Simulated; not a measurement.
**Zn2Ge (model cell, started as cuprite): phonons and vibrational spectra**

Aim: the vibrations of Zn2Ge (model cell, started as cuprite), their spectra, and whether the structure is stable.

Method: DFT r2SCAN, scalar-relativistic, plane waves, PAW.

The structure was built from a prototype and need not be the compound's stable phase.

## Step 1: Starting point

It takes space group Pn-3m (No. 224, cubic). The conventional cell has a = 5.568 Å, b = 5.568 Å, c = 5.568 Å, α = 90.00°, β = 90.00°, γ = 90.00°. Nearest to Ge lie 4 Zn at 2.41 Å. Zn has 2 Ge at 2.41 Å nearest. Farther neighbours are not listed.

## Step 2: Relaxation

The cell and atoms are relaxed, since residual forces and stress would shift the frequencies.

Contents of input.yaml:

```yaml
crystal:
  lattice:
    - [5.56843, 0.0, 0.0]
    - [0.0, 5.56843, 0.0]
    - [0.0, 0.0, 5.56843]
  atoms:
    - { symbol: Ge, position: [0.0, 0.0, 0.0] }
    - { symbol: Ge, position: [0.5, 0.5, 0.5] }
    - { symbol: Zn, position: [0.25, 0.25, 0.25] }
    - { symbol: Zn, position: [0.75, 0.75, 0.25] }
    - { symbol: Zn, position: [0.75, 0.25, 0.75] }
    - { symbol: Zn, position: [0.25, 0.75, 0.75] }
kpoints:
  mp_grid: { grid: [4, 4, 4] }
hamiltonian:
  xc: r2scan
scf:
  occupations: { method: gaussian, width: 0.02 }
output:
  forces: true
  stress: true
  eigenvalues: true
  write_density: true
  write_potential: true
  elf: true
  volumetric_format: npy
relax:
  adjacent_minimum: "off"
  f_tol: 0.005
  max_steps: 80
  cell: { stress_tol: 0.05 }
```

On the command line:

```
dft run input.yaml --threads 8 --pin off --max-ram 14336MiB --backend cpu --events-out ev --progress --plain --runs-dir out
```

Numbers of over 12 decimals in the logs are rounded to 6 here.

Output:

```text
Engine: dft, aarch64-unknown-linux-gnu
Pseudopotentials: kind: paw
Pseudopotential: Ge, paw, valence charge 14, recommended cutoff 500 eV (meta_gga), Ge.paw
Pseudopotential: Zn, paw, valence charge 12, recommended cutoff 500 eV (meta_gga), Zn.paw
Functional definition: r2SCAN
  parameter k0 = 0.174
  parameter k1 = 0.065
  parameter a1 = 4.9479
  exchange = r2scan_x(k0 = k0, k1 = k1, a1 = a1)
  correlation = r2scan_c
Crystal: 6 atoms, lattice volume = 172.663 Å³
Basis set: ecut = 500 eV, 4385 PW (Γ), exchange–correlation on 180×180×180 points (64 copies of the dense FFT grid, shifted against one another)
Bands: 46, of which v1, the nominal top of the filled ones, is band 38 counted from 1 (37 counted from 0)
Symmetry: 48 space group operations
Space group: Pn-3m (ITA 224), of the structure as read, at distance tolerance 5.6e-5 Å
k-points: 10 of 64
Non-local potential: Ge, projectors of the file, l = 0: 2, l = 1: 2, l = 2: 3, l = 3: 1
Non-local potential: Zn, projectors of the file, l = 0: 2, l = 1: 2, l = 2: 3, l = 3: 1
PAW form: soft (Blöchl's): semilocal exchange-correlation on the pseudo side does not see the compensation charge
PAW frozen core: Ge, regenerated for the run's functional (the file was generated under x = pbe(κ = 0.804, μ = 0.219515), c = pbe(β = 0.066725))
PAW frozen core: Zn, regenerated for the run's functional (the file was generated under x = pbe(κ = 0.804, μ = 0.219515), c = pbe(β = 0.066725))
PAW one-centre angular grid: Ge, 590 points (default); XC on 160 Gauss nodes
PAW one-centre angular grid: Zn, 590 points (default); XC on 261 of its mesh's 2673 points in the sphere
Initial density: superposition of atomic densities (neutral atoms: chi_scale 0, normalization atom), corrected by the library's trained network
Initial wavefunctions: pseudopotential atomic-orbital guess
Functional: x = r2scan, c = r2scan; τ floored in thin density (d = 2e-4 eV/Å³)
SCF iter   1: F=—  HF=-21906.459801 eV  |F-HF|=—  |Δ(HF+E_count)|=         —  Δρ=1.44e-2  dr2=1.67e-1  dr2_τ=7.95e-3  ethr=1.77e-3  ⟨swp⟩=7.6  Hψ=1996  notcnv=0
preconditioner: auto → Resta (q_TF=auto, 2.380 Å⁻¹)  ε∞=3.9  [insulator: Δε(μ)=1.164 eV  Ē_g=14.543 eV  σ=0.020 eV  W_gap=1.00  n_scr=32 (ndim 8)  ℏωp=24.6 eV  f_vac=0.089  D(μ)=0.00/eV (n_scr^D=0)  ε∞_Penn≈3.9]
SCF iter   2: F=—  HF=-21906.426245 eV  |F-HF|=—  |Δ(HF+E_count)|=   3.36e-2  Δρ=1.63e-3  dr2=6.74e-3  dr2_τ=6.56e-4  ethr=2.20e-4  ⟨swp⟩=2.2  Hψ=983  notcnv=0  defer=24
SCF iter   3: F=—  HF=-21906.419989 eV  |F-HF|=—  |Δ(HF+E_count)|=   6.26e-3  Δρ=2.79e-3  dr2=6.93e-3  dr2_τ=2.96e-5  ethr=8.87e-6  ⟨swp⟩=2.0  Hψ=772  notcnv=0  defer=24
SCF iter   4: F=—  HF=-21906.419628 eV  |F-HF|=—  |Δ(HF+E_count)|=   3.61e-4  Δρ=7.31e-4  dr2=7.87e-4  dr2_τ=9.27e-6  ethr=8.87e-6  ⟨swp⟩=2.1  Hψ=863  notcnv=0  defer=24
SCF iter   5: F=—  HF=-21906.419336 eV  |F-HF|=—  |Δ(HF+E_count)|=   2.92e-4  Δρ=2.22e-4  dr2=1.21e-4  dr2_τ=6.69e-7  ethr=1.04e-6  ⟨swp⟩=2.0  Hψ=816  notcnv=0  defer=24
SCF iter   6: F=—  HF=-21906.419420 eV  |F-HF|=—  |Δ(HF+E_count)|=   8.39e-5  Δρ=7.99e-5  dr2=9.26e-6  dr2_τ=4.83e-8  ethr=1.59e-7  ⟨swp⟩=2.0  Hψ=816  notcnv=0  defer=24
SCF iter   7: F=—  HF=-21906.419406 eV  |F-HF|=—  |Δ(HF+E_count)|=   1.44e-5  Δρ=1.94e-5  dr2=4.36e-7  dr2_τ=1.95e-9  ethr=1.22e-8  ⟨swp⟩=2.0  Hψ=816  notcnv=0  defer=24
SCF iter   8: F=-21906.419406 eV  HF=-21906.419406 eV  |F-HF|=2.28e-8  |Δ(HF+E_count)|=   3.49e-7  Δρ=3.25e-6  dr2=1.80e-8  dr2_τ=2.13e-10  ethr=1.32e-10  ⟨swp⟩=13.1  Hψ=3228  notcnv=0
SCF 1 converged in 8 iterations: F = -21906.419406 eV  dr2 = 1.80e-8
  greatest PAW one-centre occupation: 0.998 electrons in one spin orbital (limit 2), on the Ge atom at site 1 (counted from 0), in its partial waves of l = 2
relax step   1: F+E_penalty+E_count = -21906.41940597 eV  Δ(F+E_penalty+E_count) = +0.000e0 eV  max|allowed force component| = 1.542e-18 eV/Å  Δτ_max = 0.0000 Å  P = -2.750 GPa  Ω = 172.663 Å³  (8 SCF iters, dr2 threshold 1.00e-7 eV, accepted)
Crystal: 6 atoms, lattice volume = 163.566 Å³
Basis set: ecut = 500 eV, 4139 PW (Γ), exchange–correlation on 180×180×180 points (64 copies of the dense FFT grid, shifted against one another)
Initial density: handed on by an earlier stage of this run
Initial wavefunctions: those handed on with the density
iter 1 solved again at ethr=7.06e-6 eV; its pass at ethr=3.10e-3 eV (dr2=5.36e-3 eV) is discarded
SCF iter   1: F=—  HF=-21906.425567 eV  |F-HF|=—  |Δ(HF+E_count)|=         —  Δρ=1.94e-3  dr2=5.51e-3  dr2_τ=2.10e-2  ethr=7.06e-6  ⟨swp⟩=2.1  Hψ=2126  notcnv=0
preconditioner: auto → Resta (q_TF=auto, 2.401 Å⁻¹)  ε∞=4.1  [insulator: Δε(μ)=1.006 eV  Ē_g=14.454 eV  σ=0.020 eV  W_gap=1.00  n_scr=32 (ndim 8)  ℏωp=25.3 eV  f_vac=0.026  D(μ)=0.00/eV (n_scr^D=0)  ε∞_Penn≈4.1]
SCF iter   2: F=—  HF=-21906.530779 eV  |F-HF|=—  |Δ(HF+E_count)|=   1.05e-1  Δρ=1.16e-3  dr2=4.88e-3  dr2_τ=7.50e-6  ethr=7.06e-6  ⟨swp⟩=3.2  Hψ=910  notcnv=0
SCF iter   3: F=—  HF=-21906.530145 eV  |F-HF|=—  |Δ(HF+E_count)|=   6.33e-4  Δρ=5.66e-4  dr2=9.57e-4  dr2_τ=7.53e-6  ethr=6.42e-6  ⟨swp⟩=2.0  Hψ=761  notcnv=0
SCF iter   4: F=—  HF=-21906.530227 eV  |F-HF|=—  |Δ(HF+E_count)|=   8.13e-5  Δρ=3.34e-4  dr2=1.83e-4  dr2_τ=2.75e-6  ethr=1.26e-6  ⟨swp⟩=2.0  Hψ=789  notcnv=0
SCF iter   5: F=—  HF=-21906.530118 eV  |F-HF|=—  |Δ(HF+E_count)|=   1.08e-4  Δρ=8.45e-5  dr2=1.85e-5  dr2_τ=1.07e-7  ethr=2.41e-7  ⟨swp⟩=2.0  Hψ=755  notcnv=0
SCF iter   6: F=—  HF=-21906.530123 eV  |F-HF|=—  |Δ(HF+E_count)|=   4.96e-6  Δρ=3.91e-5  dr2=1.43e-6  dr2_τ=2.09e-8  ethr=2.43e-8  ⟨swp⟩=2.0  Hψ=840  notcnv=0
SCF iter   7: F=—  HF=-21906.530123 eV  |F-HF|=—  |Δ(HF+E_count)|=   7.16e-7  Δρ=1.82e-5  dr2=6.58e-7  dr2_τ=3.17e-9  ethr=7.89e-10  ⟨swp⟩=10.6  Hψ=4079  notcnv=0
SCF iter   8: F=-21906.530123 eV  HF=-21906.530123 eV  |F-HF|=2.21e-9  |Δ(HF+E_count)|=   1.40e-7  Δρ=4.86e-6  dr2=4.40e-8  dr2_τ=2.19e-10  ethr=7.89e-10  ⟨swp⟩=9.2  Hψ=3074  notcnv=0
SCF 2 converged in 8 iterations: F = -21906.530123 eV  dr2 = 4.40e-8
relax step   2: F+E_penalty+E_count = -21906.53012288 eV  Δ(F+E_penalty+E_count) = -1.107e-1 eV  max|allowed force component| = 3.662e-17 eV/Å  Δτ_max = 0.0000 Å  P = -0.993 GPa  Ω = 163.566 Å³  energy of the carried Pulay correction = +1.831e-3 eV  (8 SCF iters, dr2 threshold 6.00e-7 eV, accepted)
Crystal: 6 atoms, lattice volume = 158.838 Å³
Basis set: ecut = 500 eV, 3959 PW (Γ), exchange–correlation on 180×180×180 points (64 copies of the dense FFT grid, shifted against one another)
iter 1 solved again at ethr=2.30e-6 eV; its pass at ethr=3.10e-3 eV (dr2=1.75e-3 eV) is discarded
SCF iter   1: F=—  HF=-21906.513439 eV  |F-HF|=—  |Δ(HF+E_count)|=         —  Δρ=1.17e-3  dr2=1.80e-3  dr2_τ=6.38e-3  ethr=2.30e-6  ⟨swp⟩=2.4  Hψ=2110  notcnv=0
preconditioner: auto → Resta (q_TF=auto, 2.413 Å⁻¹)  ε∞=4.1  [insulator: Δε(μ)=0.956 eV  Ē_g=14.543 eV  σ=0.020 eV  W_gap=1.00  n_scr=32 (ndim 8)  ℏωp=25.7 eV  f_vac=0.016  D(μ)=0.00/eV (n_scr^D=0)  ε∞_Penn≈4.1]
SCF iter   2: F=—  HF=-21906.544053 eV  |F-HF|=—  |Δ(HF+E_count)|=   3.06e-2  Δρ=6.44e-4  dr2=1.44e-3  dr2_τ=2.27e-6  ethr=2.30e-6  ⟨swp⟩=3.0  Hψ=877  notcnv=0
SCF iter   3: F=—  HF=-21906.543846 eV  |F-HF|=—  |Δ(HF+E_count)|=   2.07e-4  Δρ=3.54e-4  dr2=3.84e-4  dr2_τ=2.25e-6  ethr=1.90e-6  ⟨swp⟩=2.3  Hψ=729  notcnv=0
SCF iter   4: F=—  HF=-21906.543830 eV  |F-HF|=—  |Δ(HF+E_count)|=   1.57e-5  Δρ=1.89e-4  dr2=4.90e-5  dr2_τ=1.04e-6  ethr=5.05e-7  ⟨swp⟩=2.0  Hψ=735  notcnv=0
SCF iter   5: F=—  HF=-21906.543803 eV  |F-HF|=—  |Δ(HF+E_count)|=   2.73e-5  Δρ=4.80e-5  dr2=4.99e-6  dr2_τ=3.06e-8  ethr=6.45e-8  ⟨swp⟩=2.4  Hψ=890  notcnv=0
SCF iter   6: F=—  HF=-21906.543805 eV  |F-HF|=—  |Δ(HF+E_count)|=   1.92e-6  Δρ=2.04e-5  dr2=3.48e-7  dr2_τ=5.81e-9  ethr=7.89e-10  ⟨swp⟩=7.1  Hψ=3372  notcnv=0
SCF iter   7: F=-21906.543805 eV  HF=-21906.543805 eV  |F-HF|=3.51e-9  |Δ(HF+E_count)|=   1.89e-7  Δρ=8.21e-6  dr2=1.24e-7  dr2_τ=6.71e-10  ethr=4.57e-10  ⟨swp⟩=9.1  Hψ=3727  notcnv=0
SCF 3 converged in 7 iterations: F = -21906.543805 eV  dr2 = 1.24e-7
relax step   3: F+E_penalty+E_count = -21906.54380496 eV  Δ(F+E_penalty+E_count) = -1.368e-2 eV  max|allowed force component| = 2.178e-17 eV/Å  Δτ_max = 0.0000 Å  P = +0.164 GPa  Ω = 158.838 Å³  energy of the carried Pulay correction = +2.822e-3 eV  (7 SCF iters, dr2 threshold 6.00e-7 eV, accepted)
[...]
relax step   4: F+E_penalty+E_count = -21906.54398529 eV  Δ(F+E_penalty+E_count) = -1.803e-4 eV  max|allowed force component| = 3.701e-17 eV/Å  Δτ_max = 0.0000 Å  P = -0.007 GPa  Ω = 159.493 Å³  energy of the carried Pulay correction = +2.683e-3 eV  (6 SCF iters, dr2 threshold 6.75e-8 eV, accepted)
Basis set: ecut = 500 eV, 3959 PW (Γ), exchange–correlation on 160×160×160 points (64 copies of the dense FFT grid, shifted against one another)
Initial wavefunctions: pseudopotential atomic-orbital guess (no wavefunctions were taken with the density)
iter 1 solved again at ethr=1.07e-7 eV; its pass at ethr=3.10e-3 eV (dr2=8.16e-5 eV) is discarded
SCF iter   1: F=—  HF=-21906.541937 eV  |F-HF|=—  |Δ(HF+E_count)|=         —  Δρ=7.29e-5  dr2=2.43e-6  dr2_τ=2.95e-6  ethr=1.07e-7  ⟨swp⟩=2.9  Hψ=3108  notcnv=0
preconditioner: auto → Resta (q_TF=auto, 2.411 Å⁻¹)  ε∞=4.1  [insulator: Δε(μ)=0.962 eV  Ē_g=14.536 eV  σ=0.020 eV  W_gap=1.00  n_scr=32 (ndim 8)  ℏωp=25.6 eV  f_vac=0.022  D(μ)=0.00/eV (n_scr^D=0)  ε∞_Penn≈4.1]
SCF iter   2: F=—  HF=-21906.541943 eV  |F-HF|=—  |Δ(HF+E_count)|=   6.32e-6  Δρ=7.46e-5  dr2=4.02e-6  dr2_τ=1.14e-7  ethr=3.19e-9  ⟨swp⟩=2.0  Hψ=840  notcnv=0
SCF iter   3: F=—  HF=-21906.541944 eV  |F-HF|=—  |Δ(HF+E_count)|=   7.78e-7  Δρ=1.38e-5  dr2=9.39e-8  dr2_τ=1.93e-8  ethr=3.19e-9  ⟨swp⟩=2.0  Hψ=737  notcnv=0
SCF iter   4: F=—  HF=-21906.541943 eV  |F-HF|=—  |Δ(HF+E_count)|=   3.29e-7  Δρ=2.81e-6  dr2=6.10e-9  dr2_τ=2.90e-10  ethr=1.24e-10  ⟨swp⟩=2.4  Hψ=779  notcnv=0
SCF iter   5: F=—  HF=-21906.541943 eV  |F-HF|=—  |Δ(HF+E_count)|=   1.05e-8  Δρ=1.79e-6  dr2=1.70e-9  dr2_τ=4.33e-11  ethr=8.02e-12  ⟨swp⟩=2.0  Hψ=834  notcnv=0
SCF iter   6: F=—  HF=-21906.541943 eV  |F-HF|=—  |Δ(HF+E_count)|=   6.83e-9  Δρ=3.44e-7  dr2=6.89e-11  dr2_τ=6.78e-12  ethr=2.24e-12  ⟨swp⟩=2.0  Hψ=840  notcnv=0
SCF iter   7: F=-21906.541943 eV  HF=-21906.541943 eV  |F-HF|=0.00e0  |Δ(HF+E_count)|=  1.02e-10  Δρ=5.62e-8  dr2=2.32e-12  dr2_τ=1.58e-13  ethr=1.00e-12  ⟨swp⟩=5.9  Hψ=2152  notcnv=0
SCF 5 converged in 7 iterations: F = -21906.541943 eV  dr2 = 2.32e-12
relax step   5: F+E_penalty+E_count = -21906.54194343 eV  Δ(F+E_penalty+E_count) = +2.042e-3 eV  max|allowed force component| = 3.469e-17 eV/Å  Δτ_max = 0.0000 Å  P = -0.024 GPa  Ω = 159.493 Å³  stress off target by 2.39e-2 GPa  SCF on the basis re-selected at this cell (its energy is not comparable with the rows above)  (7 SCF iters)
basis re-selected at this cell: Δ(F+E_penalty+E_count) = +2.042e-3 eV, ΔP = -0.017 GPa vs the last step (what re-selecting the basis moved, of the pressure what is left beyond the Pulay correction that the steps carried, after the strain that the cell walked since its last selection, with what the two solves' SCF thresholds leave and, on support functions, any second-order correction that the steps lacked; it is no measure of the basis error at this ecutwfc). The dense FFT grid was sized anew with the basis: this SCF ran on 40×40×40 points, the steps before it on 45×45×45, so part of this shift can come from that change (see relax.cell in the input reference). [rest of the remark cut]
SCF converged after 7 iterations
Free energy (F): -21906.541943 eV
Harris-Foulkes:  -21906.541943 eV  (|F-HF|=0.00e0)
Internal energy: -21906.541943 eV  (E = F + TS)
E sigma→0 (E₀):  -21906.541943 eV
Fermi energy:    4.699292 eV
--- Per-component energies (eV) ---
  E_band       = -470.046140
  E_kinetic    = 739.740935
  E_local      = -13569.538966  (includes V_loc(G=0)·N_el)
  E_nonlocal   = 3298.456981
  E_hartree    = 5829.398270
  E_xc         = -631.204826
  E_vxc        = -347.134157  (∫ρ·V_xc dr)
  E_paw        = -11454.982359  (= ΣΔE_a)
  E_vpaw       = -2270.657008  (= ΣTr[D̂ρ^β])
  E_aug_tail   = -0.000261  (compensation charges beyond the density's cutoff)
  E_vtau       = 20.289776  (kinetic-family band-sum trace: ∫τ·v_τ [+ j·A + Jᵃ·Aᵃ] dr)
  E_ewald      = -6115.509711
  E_core_change = -2.902006  (= ΣΔE_core)
  E_smearing   = -0.000000  (= −TS)
  E_closure    = 0.000000  (closes the sum)
  Σ components = -21906.541943   (vs F -21906.541943, Δ=0.00e0)
--- Forces (eV/Å), atoms counted from 1 ---
  atom   1  Ge    -0.00000000     0.00000000     0.00000000
  atom   2  Ge     0.00000000    -0.00000000    -0.00000000
  atom   3  Zn     0.00000000    -0.00000000    -0.00000000
  atom   4  Zn    -0.00000000    -0.00000000     0.00000000
  atom   5  Zn     0.00000000    -0.00000000    -0.00000000
  atom   6  Zn     0.00000000     0.00000000    -0.00000000
  max |Σ_I F_I| component: 5.68e-29 eV/Å
--- Stress (GPa, compression-positive) ---
       -0.023938       0.000000      -0.000000
        0.000000      -0.023938       0.000000
       -0.000000       0.000000      -0.023938
  P = ⅓ Tr σ = -0.0239 GPa (-0.239 kbar)
--- Band table (eV; the first three rows and the last of 10) ---
  k-point 0: bands = [... 34 lower, 1.7171, 4.1433, 4.1433, 4.1433, 5.1801, 5.1801, 5.9278, 9.6471, ... 4 higher]
  k-point 1: bands = [... 34 lower, 1.8054, 2.8975, 4.0153, 4.0153, 5.5407, 6.4196, 7.4021, 8.2158, ... 4 higher]
  k-point 2: bands = [... 34 lower, 1.9099, 1.9099, 3.8521, 3.8521, 6.5885, 6.5885, 8.7551, 8.7551, ... 4 higher]
  k-point 9: bands = [... 34 lower, 1.0070, 2.4102, 2.4102, 2.4102, 8.2593, 8.2593, 8.2593, 9.5558, ... 4 higher]
--- Relaxed structure (4 steps of the walk, 4 accepted, 1 SCFs on fresh bases) ---
  F+E_penalty+E_count = -21906.54194343 eV   max|allowed force component| = 3.469e-17 eV/Å   (the final SCF, on the basis selected at the relaxed cell)
  cell:  # Å, volume = 159.4929 Å³
    - [5.423094, 0, 0]
    - [0, 5.423094, 0.0]
    - [0, 0.0, 5.423094]
  atoms:
    - { symbol: Ge, position: [0, 0, 0] }
    - { symbol: Ge, position: [0.500000, 0.500000, 0.500000] }
    - { symbol: Zn, position: [0.250000, 0.250000, 0.250000] }
    - { symbol: Zn, position: [0.75, 0.75, 0.250000] }
    - { symbol: Zn, position: [0.75, 0.250000, 0.75] }
    - { symbol: Zn, position: [0.250000, 0.75, 0.75] }
```

The job ended after 13 s (8 threads of Arm Neoverse V1, shared host; peak memory 1.1 GiB; 92 s of CPU time).

The steps of the relaxation:

```csv
step,energy less that of the first step (eV),largest force component (eV/Å),pressure (GPa),volume (Å³)
1,0.0000,0.0000,-2.75,172.66
2,-0.1107,0.0000,-0.99,163.57
3,-0.1244,0.0000,0.16,158.84
4,-0.1246,0.0000,-0.01,159.49
5*,-0.1225,0.0000,-0.02,159.49
```

Relaxation steps marked * repeat the geometry before them on a plane-wave basis chosen anew for their cell, so energy and pressure can jump there.

Forces are held to the 48 operations that the run works with; a distortion that breaks them can't arise in this run.

```csv
"conventional cell, symmetrised",before,after,change
a (Å),5.568,5.423,-2.6 %
b (Å),5.568,5.423,-2.6 %
c (Å),5.568,5.423,-2.6 %
volume (Å³/atom),28.78,26.58,-7.6 %
```

Numbers from this step:

```yaml
pressure: -0.02394 GPa
gap_on_the_k_mesh: 0.9621 eV
volume_per_atom: 26.58 Å³
direct_gap_on_mesh: 1.037 eV
```

ELF in the ac plane at fractional y = 0.250, with atoms of Zn within 0.2 Å of it. It is the smooth field of the valence electrons, not physical close to the nuclei.

Ten even steps from '0' (0.00) to '9' (0.60), each cell a mean:
```
987531001233589
875210012322247
752100133200024
431001454200023
210013686310133
101246799643332
012468999964321
123346999864210
233223688632001
331001366310012
531001344100025
742002332001247
984333210013578
998543100135799
```
Columns run along a (5.4 Å), rows up along c (5.4 Å). Atoms in or near the plane, at fractional coordinates: Zn at (0.25, 0.25), Zn at (0.75, 0.75).

Valence density in the ac plane at fractional y = 0.250, with atoms of Zn within 0.2 Å of it. It is the smooth field of the valence electrons, not physical close to the nuclei.

Values in e/Å³, 14 rows by 15 columns, each cell a mean:
```
 0  0  0  0  0  0  0  0  0  0  0  0  0  0  0
 0  0  0  0  0  0  0  0  0  0  1  1  1  0  0
 0  0  0  0  0  0  0  0  0  1  7 17  7  1  0
 0  0  0  0  0  0  0  0  0  1 12 32 13  1  0
 0  0  0  0  0  0  0  0  0  1  2  5  3  1  0
 0  0  0  0  0  0  0  0  0  0  0  1  0  0  0
 0  0  0  0  0  0  0  0  0  0  0  0  0  0  0
 0  0  0  0  0  0  0  0  0  0  0  0  0  0  0
 0  0  1  1  1  1  0  0  0  0  0  0  0  0  0
 0  0  2 13 14  3  0  0  0  0  0  0  0  0  0
 0  0  4 25 26  4  0  0  0  0  0  0  0  0  0
 0  0  1  4  4  1  0  0  0  0  0  0  0  0  0
 0  0  0  1  0  0  0  0  0  0  0  0  0  0  0
 0  0  0  0  0  0  0  0  0  0  0  0  0  0  0
```
Columns run along a (5.4 Å), rows up along c (5.4 Å). Atoms in or near the plane, at fractional coordinates: Zn at (0.25, 0.25), Zn at (0.75, 0.75).

Electrostatic potential energy in the ac plane at fractional y = 0.250, with atoms of Zn within 0.2 Å of it. With pseudopotentials it is smooth inside the atoms' cores, unlike the true potential.

Ten even steps from '_' (-36 eV) to '@' (9 eV), each cell a mean:
```
@@@@@@@@@@@@@@@@@@@@%%%%%%@@@@
@@@@@@@@@@@@@@@@@@##==--==##@@
@@@@@@@@@@@@@@@@%%==..____==%%
@@@@@@@@@@@@@@@@%%--______--%%
@@@@@@@@@@@@@@@@%%++::..::++%%
@@@@@@@@@@@@@@@@@@%%**++**%%@@
@@@@@@@@@@@@@@@@@@@@@@@@@@@@@@
@@@@%%%%%%%%@@@@@@@@@@@@@@@@@@
@@%%++----++%%@@@@@@@@@@@@@@@@
@@**::____::**@@@@@@@@@@@@@@@@
@@**..____..**@@@@@@@@@@@@@@@@
@@##--....--##@@@@@@@@@@@@@@@@
@@@@##****##%%@@@@@@@@@@@@@@@@
@@@@@@@@@@@@@@@@@@@@@@@@@@@@@@
```
Columns run along a (5.4 Å; values clipped at the 3rd and 97th percentile), rows up along c (5.4 Å). Atoms in or near the plane, at fractional coordinates: Zn at (0.25, 0.25), Zn at (0.75, 0.75).

In this step the volume went from 28.78 to 26.58 Å³/atom.

(Continued in part 2 of 2.)

[Logs are printed without paths, hosts, clocks, repeated set-up lines and the standing remarks that a program may print on its own settings, such as how far it seeks lower states.]

[Hosts, paths, dates, database ids (printed as entryN), source tags and the programs' standing remarks are cut or masked in the printed files.]
